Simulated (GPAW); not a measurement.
# A Zn chain with a Cl atom on top of one atom: converging a transmission, part 2 of 5

Aim: the cheapest settings that leave the conductance of a Zn chain with a Cl atom on top of one atom unchanged.

GPAW 26.7.0; GPAW LCAO, PAW setups; Landauer transmission from Green's functions with principal layers (ASE), zero bias.

So far, conductance (G₀): step 2 (base settings) 0.760; step 3 (varying the lead periods between scatterer and principal layer, 10 atoms …) 0.575; step 4 (varying the lead periods between scatterer and principal layer, 12 atoms …) 0.721.

### Step 5. Lead periods between scatterer and principal layer, 18 atoms: buffer = 4

System of this step: Zn chain with a Cl atom on top of one atom. The cell holds 18 atoms: 17 Zn and 1 Cl. Cell: a = 9.000 Å, b = 9.000 Å, c = 44.200 Å, α = 90.0°, β = 90.0°, γ = 90.0°. Regions: left lead, 8 atoms (8 Zn); channel, 2 atoms (1 Zn and 1 Cl); right lead, 8 atoms (8 Zn). Vacuum lies along a and b. The structure is stacked along c, and the current runs across the ab planes.

run.py

```python
import json
import numpy as np
from ase import Atoms
from ase.transport.calculators import TransportCalculator
from gpaw import GPAW, FermiDirac
from gpaw.lcao.tools import get_lcao_hamiltonian
from scipy.linalg import eigh

# The junction with lead layers at both ends, along the third cell vector
device = Atoms(
    ['Zn', 'Zn', 'Zn', 'Zn', 'Zn', 'Zn', 'Zn', 'Zn', 'Zn', 'Cl', 'Zn', 'Zn', 'Zn', 'Zn', 'Zn', 'Zn', 'Zn', 'Zn'],
    positions=[
        [4.50000, 4.50000, 1.30000],
        [4.50000, 4.50000, 3.90000],
        [4.50000, 4.50000, 6.50000],
        [4.50000, 4.50000, 9.10000],
        [4.50000, 4.50000, 11.70000],
        [4.50000, 4.50000, 14.30000],
        [4.50000, 4.50000, 16.90000],
        [4.50000, 4.50000, 19.50000],
        [4.50000, 4.50000, 22.10000],
        [6.53410, 4.50000, 22.10000],
        [4.50000, 4.50000, 24.70000],
        [4.50000, 4.50000, 27.30000],
        [4.50000, 4.50000, 29.90000],
        [4.50000, 4.50000, 32.50000],
        [4.50000, 4.50000, 35.10000],
        [4.50000, 4.50000, 37.70000],
        [4.50000, 4.50000, 40.30000],
        [4.50000, 4.50000, 42.90000]],
    cell=[[9.0, 0.0, 0.0], [0.0, 9.0, 0.0], [0.0, 0.0, 44.2]],
    pbc=True)

# One principal layer of the lead: the first 4 atoms of the device
lead = Atoms(
    ['Zn', 'Zn', 'Zn', 'Zn'],
    positions=[
        [4.50000, 4.50000, 1.30000],
        [4.50000, 4.50000, 3.90000],
        [4.50000, 4.50000, 6.50000],
        [4.50000, 4.50000, 9.10000]],
    cell=[[9.0, 0.0, 0.0], [0.0, 9.0, 0.0], [0.0, 0.0, 10.4]],
    pbc=True)

settings = dict(mode='lcao', basis='dzp', xc='PBE', h=0.2,
                occupations=FermiDirac(0.1), maxiter=250,
                mixer=dict(beta=0.1, nmaxold=8, weight=100.0),
                convergence=dict(density=0.0001))
energies = np.arange(-2, 2 + 1e-9, 0.05)
eta = 0.0001
n1, n2 = 1, 1
# k and -k transmit alike, so half of the mesh across the current serves
mesh = [(i, j) for i in range(n1) for j in range(n2) if (i, j) <= (-i % n1, -j % n2)]
weights = np.array([1 if (i, j) == (-i % n1, -j % n2) else 2 for i, j in mesh]) / (n1 * n2)

# [... helper functions left out ...]
fermi_lead = ground_state(lead, (1, 1, 11), 'lead.txt')
fermi_device = ground_state(device, (1, 1, 2), 'device.txt')
# [... loop over the mesh left out, but for ...]
        # Shift the lead onto the potential of the device's first layer
        shift = ((H[:, 0, 0] - H0[:, 0, 0]) / S0[0, 0]).real.mean()
# [...]
kT = 8.617333e-5 * 77
bias = [0.1, 0.2, 0.5, 1.0, 1.5, 2.0]
# [... integrals and printing left out ...]
```

On the command line:

```console
$ OMP_NUM_THREADS=1 OPENBLAS_NUM_THREADS=2 python run.py
```

Output:

```text
basis functions: device 370, principal layer 84
Fermi level: lead -1.7964 eV, device -1.9415 eV; lead shifted by -0.0031 eV
largest coupling past the next layer 2.45e-07 eV, largest misfit of the first layer 0.020 eV
  E-E_F (eV)   T (one spin)  channels
    -2.000    8.8843e-02    1.0000
    -1.950    9.7298e-02    1.0000
    -1.900    1.0742e-01    1.0000
[...]
1.950    1.6400e+00    3.0000
     2.000    1.6734e+00    3.0000
conductance at 77 K: 0.80011 G0 a cell; thermopower 4.855 uV/K
current from the zero-bias T(E) at 0.1 V: 6.1192 uA
current from the zero-bias T(E) at 0.2 V: 11.663 uA
current from the zero-bias T(E) at 0.5 V: 23.161 uA
current from the zero-bias T(E) at 1.0 V: 42.423 uA
current from the zero-bias T(E) at 1.5 V: 60.98 uA
current from the zero-bias T(E) at 2.0 V: 89.806 uA
```

The job ended after 66 s (2 threads of Intel Xeon 6975P-C (Granite Rapids), shared host; peak memory 1.4 GiB).

One spin. The transmission, zone mean by energy, zero at the Fermi level:

energy (eV), transmission, zone mean and a bar:
```
    -2.00       0.09 ##
    -1.90       0.11 ##
    -1.80       0.13 ##
    -1.70       0.17 ###
    -1.55       0.24 ####
    -1.45       0.30 #####
    -1.35       0.37 #######
    -1.25       0.45 ########
    -1.15       0.53 ##########
    -1.05       0.62 ###########
    -0.90       0.75 #############
    -0.80       0.82 ###############
    -0.70       0.89 ################
    -0.60       0.94 #################
    -0.50       0.97 #################
    -0.40       0.99 ##################
    -0.35       1.00 ##################
    -0.25       0.99 ##################
    -0.15       0.96 #################
    -0.05       0.88 ################
     0.00       0.81 ##############
     0.05       0.68 ############
     0.15       0.00 
     0.25       0.00 
     0.40       0.00 
     0.50       0.00 
     0.60       0.01 
     0.70       0.02 
     0.80       0.59 ###########
     0.90       0.81 ###############
     1.05       0.96 #################
     1.15       1.04 ###################
     1.25       1.10 ####################
     1.35       1.17 #####################
     1.45       1.25 ######################
     1.55       1.33 ########################
     1.70       1.45 ##########################
     1.80       1.53 ###########################
     1.90       1.61 #############################
     2.00       1.67 ##############################
```

The conductance, 0.800 G₀, lies 5.3 % above that of the base run. Couplings past the next layer reach 2.4e-7 eV, small enough to drop; the matrix elements of the cell's first layer differ from the bulk lead's by up to 0.020 eV. That layer keeps its own values in the calculation, and only beyond it is the lead taken as perfect.

### Step 6. Varying the lead periods between scatterer and principal layer, 22 atoms: buffer = 6

System of this step: Zn chain with a Cl atom on top of one atom. The cell holds 22 atoms: 21 Zn and 1 Cl. Cell: a = 9.000 Å, b = 9.000 Å, c = 54.600 Å, α = 90.0°, β = 90.0°, γ = 90.0°. Regions: left lead, 10 atoms (10 Zn); channel, 2 atoms (1 Zn and 1 Cl); right lead, 10 atoms (10 Zn). Vacuum lies along a and b. The structure is stacked along c, and the current runs across the ab planes.

Edit run.py of step 5 so:

```diff
@@ -10,3 +10,3 @@
 device = Atoms(
-    ['Zn', 'Zn', 'Zn', 'Zn', 'Zn', 'Zn', 'Zn', 'Zn', 'Zn', 'Cl', 'Zn', 'Zn', 'Zn', 'Zn', 'Zn', 'Zn', 'Zn', 'Zn'],
+    ['Zn', 'Zn', 'Zn', 'Zn', 'Zn', 'Zn', 'Zn', 'Zn', 'Zn', 'Zn', 'Zn', 'Cl', 'Zn', 'Zn', 'Zn', 'Zn', 'Zn', 'Zn', 'Zn', 'Zn', 'Zn', 'Zn'],
     positions=[
@@ -21,5 +21,5 @@
         [4.50000, 4.50000, 22.10000],
-        [6.53410, 4.50000, 22.10000],
         [4.50000, 4.50000, 24.70000],
         [4.50000, 4.50000, 27.30000],
+        [6.53410, 4.50000, 27.30000],
         [4.50000, 4.50000, 29.90000],
@@ -29,4 +29,8 @@
         [4.50000, 4.50000, 40.30000],
-        [4.50000, 4.50000, 42.90000]],
-    cell=[[9.0, 0.0, 0.0], [0.0, 9.0, 0.0], [0.0, 0.0, 44.2]],
+        [4.50000, 4.50000, 42.90000],
+        [4.50000, 4.50000, 45.50000],
+        [4.50000, 4.50000, 48.10000],
+        [4.50000, 4.50000, 50.70000],
+        [4.50000, 4.50000, 53.30000]],
+    cell=[[9.0, 0.0, 0.0], [0.0, 9.0, 0.0], [0.0, 0.0, 54.6]],
     pbc=True)
```

Output:

```text
basis functions: device 454, principal layer 84
Fermi level: lead -1.7964 eV, device -1.9089 eV; lead shifted by -0.0045 eV
largest coupling past the next layer 2.45e-07 eV, largest misfit of the first layer 0.012 eV
  E-E_F (eV)   T (one spin)  channels
    -2.000    9.1187e-02    1.0000
    -1.950    1.0014e-01    1.0000
    -1.900    1.1081e-01    1.0000
[...]
1.950    1.6507e+00    3.0000
     2.000    1.6839e+00    3.0000
conductance at 77 K: 0.7949 G0 a cell; thermopower 4.801 uV/K
current from the zero-bias T(E) at 0.1 V: 6.0801 uA
current from the zero-bias T(E) at 0.2 V: 11.586 uA
current from the zero-bias T(E) at 0.5 V: 23.019 uA
current from the zero-bias T(E) at 1.0 V: 42.303 uA
current from the zero-bias T(E) at 1.5 V: 61.1 uA
current from the zero-bias T(E) at 2.0 V: 90.786 uA
```

Wall time 94 s (2 threads); peak memory 1.8 GiB.

The conductance, 0.795 G₀, lies 4.6 % above that of the base run. Couplings past the next layer reach 2.4e-7 eV, small enough to drop; the matrix elements of the cell's first layer differ from the bulk lead's by up to 0.012 eV. That layer keeps its own values in the calculation, and only beyond it is the lead taken as perfect.

### Step 7. Convergence in the lead periods between scatterer and principal layer

The runs and the base run on one axis.

This step: convergence of the conductance (GPAW 26.7.0).

The conductance by lead periods between scatterer and principal layer:

```
lead periods between scatterer and principal layer  conductance (G₀)
                                              0.00             0.575
                                              1.00             0.721
                                              2.00             0.760
                                              4.00             0.800
                                              6.00             0.795
```

### Step 8. Varying the width of the vacuum box

The images of the wire across the vacuum must not overlap or polarise each other.

This step: GPAW LCAO, PAW setups; Landauer transmission from Green's functions with principal layers (ASE), zero bias (GPAW 26.7.0).

System of this step: Zn chain with a Cl atom on top of one atom. The cell holds 14 atoms: 13 Zn and 1 Cl. Its edges and angles: a = 5.000 Å, b = 5.000 Å, c = 33.800 Å, α = 90.0°, β = 90.0°, γ = 90.0°. Regions: left lead, 6 atoms (6 Zn); channel, 2 atoms (1 Zn and 1 Cl); right lead, 6 atoms (6 Zn). Vacuum lies along a and b. The structure is stacked along c, and the current runs across the ab planes.

run.py

```python
import json
import numpy as np
from ase import Atoms
from ase.transport.calculators import TransportCalculator
from gpaw import GPAW, FermiDirac
from gpaw.lcao.tools import get_lcao_hamiltonian
from scipy.linalg import eigh

# The junction with lead layers at both ends, along the third cell vector
device = Atoms(
    ['Zn', 'Zn', 'Zn', 'Zn', 'Zn', 'Zn', 'Zn', 'Cl', 'Zn', 'Zn', 'Zn', 'Zn', 'Zn', 'Zn'],
    positions=[
        [2.50000, 2.50000, 1.30000],
        [2.50000, 2.50000, 3.90000],
        [2.50000, 2.50000, 6.50000],
        [2.50000, 2.50000, 9.10000],
        [2.50000, 2.50000, 11.70000],
        [2.50000, 2.50000, 14.30000],
        [2.50000, 2.50000, 16.90000],
        [4.53410, 2.50000, 16.90000],
        [2.50000, 2.50000, 19.50000],
        [2.50000, 2.50000, 22.10000],
        [2.50000, 2.50000, 24.70000],
        [2.50000, 2.50000, 27.30000],
        [2.50000, 2.50000, 29.90000],
        [2.50000, 2.50000, 32.50000]],
    cell=[[5.0, 0.0, 0.0], [0.0, 5.0, 0.0], [0.0, 0.0, 33.8]],
    pbc=True)

# One principal layer of the lead: the first 4 atoms of the device
lead = Atoms(
    ['Zn', 'Zn', 'Zn', 'Zn'],
    positions=[
        [2.50000, 2.50000, 1.30000],
        [2.50000, 2.50000, 3.90000],
        [2.50000, 2.50000, 6.50000],
        [2.50000, 2.50000, 9.10000]],
    cell=[[5.0, 0.0, 0.0], [0.0, 5.0, 0.0], [0.0, 0.0, 10.4]],
    pbc=True)

settings = dict(mode='lcao', basis='dzp', xc='PBE', h=0.2,
                occupations=FermiDirac(0.1), maxiter=250,
                mixer=dict(beta=0.1, nmaxold=8, weight=100.0),
                convergence=dict(density=0.0001))
energies = np.arange(-2, 2 + 1e-9, 0.05)
eta = 0.0001
n1, n2 = 1, 1
# k and -k transmit alike, so half of the mesh across the current serves
mesh = [(i, j) for i in range(n1) for j in range(n2) if (i, j) <= (-i % n1, -j % n2)]
weights = np.array([1 if (i, j) == (-i % n1, -j % n2) else 2 for i, j in mesh]) / (n1 * n2)

# [... helper functions left out ...]
fermi_lead = ground_state(lead, (1, 1, 11), 'lead.txt')
fermi_device = ground_state(device, (1, 1, 3), 'device.txt')
# [... loop over the mesh left out, but for ...]
        # Shift the lead onto the potential of the device's first layer
        shift = ((H[:, 0, 0] - H0[:, 0, 0]) / S0[0, 0]).real.mean()
# [...]
kT = 8.617333e-5 * 77
bias = [0.1, 0.2, 0.5, 1.0, 1.5, 2.0]
# [... integrals and printing left out ...]
```

Output:

```text
basis functions: device 286, principal layer 84
Fermi level: lead -0.2399 eV, device -0.2920 eV; lead shifted by -0.0278 eV
largest coupling past the next layer 2.47e-07 eV, largest misfit of the first layer 0.063 eV
  E-E_F (eV)   T (one spin)  channels
    -2.000    9.8755e-01    1.0000
    -1.950    9.9091e-01    1.0000
    -1.900    9.9370e-01    1.0000
    -1.850    9.9590e-01    1.0000
    -1.800    9.9751e-01    1.0000
    -1.750    9.9853e-01    1.0000
    -1.700    9.9897e-01    1.0000
    -1.650    9.9883e-01    1.0000
    -1.600    9.9813e-01    1.0000
    -1.550    9.9688e-01    1.0000
    -1.500    9.9508e-01    1.0000
    -1.450    9.9274e-01    1.0000
    -1.400    9.8984e-01    1.0000
    -1.350    9.8639e-01    1.0000
    -1.300    9.8235e-01    1.0000
    -1.250    9.7770e-01    1.0000
[...]
1.650    9.9743e-01    3.0000
     1.700    9.9712e-01    3.0000
     1.750    9.9687e-01    3.0000
     1.800    9.9668e-01    3.0000
     1.850    9.9658e-01    3.0000
     1.900    9.9658e-01    3.0000
     1.950    9.9671e-01    3.0000
     2.000    9.9696e-01    3.0000
conductance at 77 K: 3.0235e-06 G0 a cell; thermopower 19.52 uV/K
current from the zero-bias T(E) at 0.1 V: 1.5951e-05 uA
current from the zero-bias T(E) at 0.2 V: 2.0627e-05 uA
current from the zero-bias T(E) at 0.5 V: 0.14875 uA
current from the zero-bias T(E) at 1.0 V: 20.239 uA
current from the zero-bias T(E) at 1.5 V: 53.701 uA
current from the zero-bias T(E) at 2.0 V: 90.416 uA
```

It took 57 s on 2 threads; peak memory 0.76 GiB.

This step gave:

```yaml
conductance: 3.02e-6 G₀
largest_coupling_past_the_next_principal_layer: 2.47e-7 eV
largest_misfit_of_the_first_principal_layer: 0.06347 eV
shift_that_aligns_the_lead: -0.02783 eV
basis_functions_of_the_junction: 286
transmission_at_the_fermi_level_one_spin: 3.86e-6
open_channels_of_the_lead_at_the_fermi_level_one_spin: 0
```

One spin. The transmission, zone mean by energy, zero at the Fermi level:

```
energy (eV)  transmission, zone mean
      -2.00                    0.988
      -1.85                    0.996
      -1.70                    0.999
      -1.60                    0.998
      -1.45                    0.993
      -1.30                    0.982
      -1.15                    0.966
      -1.05                    0.952
      -0.90                    0.921
      -0.75                    0.873
      -0.60                    0.789
      -0.50                    0.690
      -0.35                    0.368
      -0.20                   1.9e-7
      -0.05                   1.8e-6
       0.00                   3.9e-6
       0.05                   4.0e-7
       0.20                   7.1e-7
       0.35                    0.663
       0.50                    0.871
       0.60                    0.927
       0.75                    0.968
       0.90                    0.987
       1.05                    0.996
       1.15                    0.998
       1.30                    0.999
       1.45                    0.999
       1.60                    0.998
       1.70                    0.997
       1.85                    0.997
       2.00                    0.997
```

Crossings of the lead's bands, unfolded to its shortest repeat. Table of open channels, zone mean by energy, zero at the Fermi level:

energy (eV), open channels, zone mean and a bar:
```
    -2.00       1.00 ##########
    -1.85       1.00 ##########
    -1.70       1.00 ##########
    -1.60       1.00 ##########
    -1.45       1.00 ##########
    -1.30       1.00 ##########
    -1.15       1.00 ##########
    -1.05       1.00 ##########
    -0.90       1.00 ##########
    -0.75       1.00 ##########
    -0.60       1.00 ##########
    -0.50       1.00 ##########
    -0.35       1.00 ##########
    -0.20       0.00 
    -0.05       0.00 
     0.00       0.00 
     0.05       0.00 
     0.20       0.00 
     0.35       1.00 ##########
     0.50       1.00 ##########
     0.60       1.00 ##########
     0.75       1.00 ##########
     0.90       1.00 ##########
     1.05       1.00 ##########
     1.15       1.00 ##########
     1.30       3.00 ##############################
     1.45       3.00 ##############################
     1.60       3.00 ##############################
     1.70       3.00 ##############################
     1.85       3.00 ##############################
     2.00       3.00 ##############################
```

Not self-consistent under bias; the bias window is split evenly. The current through one cell, from the zero-bias transmission by bias:

```
bias (V)  current through one cell, from the zero-bias transmission (μA)
   0.100                                                          1.6e-5
   0.200                                                          2.1e-5
   0.500                                                           0.149
   1.000                                                            20.2
   1.500                                                            53.7
   2.000                                                            90.4
```

The conductance, 3.0e-6 G₀, lies a factor of 2.5e5 below that of the base run. One computed point stands apart from its neighbours (T = 3.9e-6 at 0 eV, between 1.8e-6 and 4.0e-7), which enters the thermal average.

(Continued in part 3 of 5.)

[Logs are printed without paths, hosts, clocks, repeated set-up lines and the standing remarks that a program may print on its own settings, such as how far it seeks lower states.]

[Hosts, paths, dates, database ids (printed as entryN), source tags and the programs' standing remarks are cut or masked in the printed files.]
